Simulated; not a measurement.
Entries from a set of simulations; values are calculated unless marked as measured.

```json
{"subject": "RbRuF3, from a guessed structure to a relaxed one", "lattice_ang": [[4.1844, -0.0, -0.0], [-0.0, 4.1844, 0.0], [-0.0, 0.0, 4.1844]], "atoms": [["Ru", 0.5, 0.5, 0.5], ["Rb", 0.0, 0.0, 0.0], ["F", 0.5, 1.0, 0.5], ["F", 0.0, 0.5, 0.5], ["F", 0.5, 0.5, 0.0]], "method": "DFT, PBEsol, plane-wave PAW, files of the set soft_1, scalar-relativistic, no spin, cell and ions relaxed at zero pressure; PAW set soft_1 (and 1 further level or step)", "program": "unnamed code", "settings_of_one_run": "cutoff 420 eV, 6×6×6 k-mesh, Fermi-Dirac occupations, smearing width 0.05 eV, PAW set soft 1", "cost": "2 runs, 6.6 s in all on 4 threads of Intel Xeon at 2.60GHz (Ice Lake), shared host (the runs of this entry)", "notes": "This run has no spin polarisation, although Ru can carry a moment. Bands cross the Fermi level, so it is a metal or semimetal at this level. Semilocal functionals can close a small real gap, so this isn’t settled for compounds with anions. The runs have no spin, and magnetism wasn’t tested.", "results": {"space_group_relaxed": "Pm-3m", "conventional_cell": "a = 4.184, b = 4.184, c = 4.184 Å; α = 90.0°, β = 90.0°, γ = 90.0°", "volume_per_atom": "14.65 Å³ (guess 14.88)"}}
```

[Logs are printed without paths, hosts, clocks, repeated set-up lines and the standing remarks that a program may print on its own settings, such as how far it seeks lower states.]

[Hosts, paths, dates, database ids (printed as entryN), source tags and the programs' standing remarks are cut or masked in the printed files.]
